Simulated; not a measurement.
### Au-Pd-Pd-Au stack of (111) layers: phonon-mediated transition temperature

The cell holds 4 atoms: 2 Au and 2 Pd. Its edges and angles: a = 2.754 Å, b = 2.754 Å, c = 37.275 Å, α = 90.0°, β = 90.0°, γ = 120.0°. Vacuum lies along c.

```yaml
method: DFT PBEsol, scalar-relativistic, plane waves, PAW; PAW set soft_1
program: unnamed code
settings_of_one_run: cutoff 420 eV, 12×12×1 k-mesh, Methfessel-Paxton occupations, smearing width 0.2 eV, 18×18×1 scattering mesh, 3×3×1 q-mesh, PAW set soft 1
cost: 10 runs, 54 min in all on 4 threads of Arm Neoverse V1, shared host (the runs of this entry)
notes: In doubt: the program doubts the meshes or the phonons of the coupling sums (in some of the runs), which bears on λ, Tc and transport values. Values taken over the cell’s volume include its vacuum. The program’s warnings: symmetry narrowed by fft grid. The resistivity is not converged: the component that moves most changes by 37 % between the two finest meshes at 300 K. No spin–orbit coupling, which matters for Au. The structure is a hand-built model. By the run’s own test λ is not converged in the fine mesh: it moves by 12 % between the two finest. The run’s transport test calls it not converged in the mesh; ρ(300 K) moves by 37 % in the component that moves most. μ* is a typed number, phonons are harmonic, and spin fluctuations are left out; at μ* = 0.13 McMillan’s formula turns 1 % in λ into about 24 % in Tc.
meshes: q 3×3×1, k 12×12×1, scattering 18×18×1
coupling_constant_lambda: 0.259
log_mean_phonon_energy_omega_log: 10.6 meV
allen_dynes_tc_at_mu_star_0p1: 0.0109 K
```

In the last run (PBEsol, q 3×3×1, k 12×12×1, scattering 18×18×1), with λ = 0.26 and ħω_log = 10.6 meV, Tc at μ* = 0.13 is under 1 mK by the formulas. In that run Allen and Dynes's formula gives no transition above 0.05 K at μ* = 0.10 or more.

[Logs are printed without paths, hosts, clocks, repeated set-up lines and the standing remarks that a program may print on its own settings, such as how far it seeks lower states.]

[Hosts, paths, dates, database ids (printed as entryN), source tags and the programs' standing remarks are cut or masked in the printed files.]
